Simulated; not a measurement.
## Fluorite-type ZrO2, displaced supercell (96 atoms): a short ab initio trajectory

The cell holds 96 atoms: 32 Zr and 64 O. Cell: a = 10.140 Å, b = 10.140 Å, c = 10.140 Å, α = 90.0°, β = 90.0°, γ = 90.0°. It derives from ZrO2 (fluorite-type), repeated 2×2×2. fluorite-type ZrO2 (a = 5.07 A), 2 x 2 x 2 conventional cells; every coordinate displaced by a Gaussian of 0.09 A.

* method: Kohn-Sham DFT, PBEsol, PAW (set soft_2), plane waves
* program: unnamed code
* settings of one run: cutoff 420 eV, 1×1×1 k-mesh, fixed occupations, threads 4, repeats 1×1×1
* cost: 3 runs, 30 min in all on 4 threads of Arm Neoverse V2, shared host (the runs of this entry)
* notes: One k-point samples the zone, so gaps and level spacings can miss the band edges. The run spans 0.19 ps, too short for its means to be equilibrium values. The pressure of 11 GPa is that of one thermal frame at a volume set beforehand, without the kinetic term. Only the Γ point is sampled, in a cell whose shortest periodic width is 10 Å.
* mean temperature, second half: 1096 K
* temperature swing, second half: 71.23 K
* slope of the conserved energy against time, by least squares: -0.4061 meV/atom/ps
* free energy per atom: -1751.7496 eV/atom
* density: 6.28 g/cm³
* pressure: 10.56 GPa
* r.m.s. force component: 1.173 eV/Å
* spacing of highest filled and lowest empty level: 3.366 eV
* wall time of the 3 DFT runs: 30 min

Over the second half of 190 fs the temperature averages 1096 K, falling from about 1181 to 1006 K (means over the first and last quarter of that half). The conserved energy stays within 0.29 meV/atom, peak to peak. The mean temperature of 1096 K lies well off the 900 K of the input, so the thermostat hasn't yet brought the run to equilibrium.

[Hosts, paths, dates, database ids (printed as entryN), source tags and the programs' standing remarks are cut or masked in the printed files.]
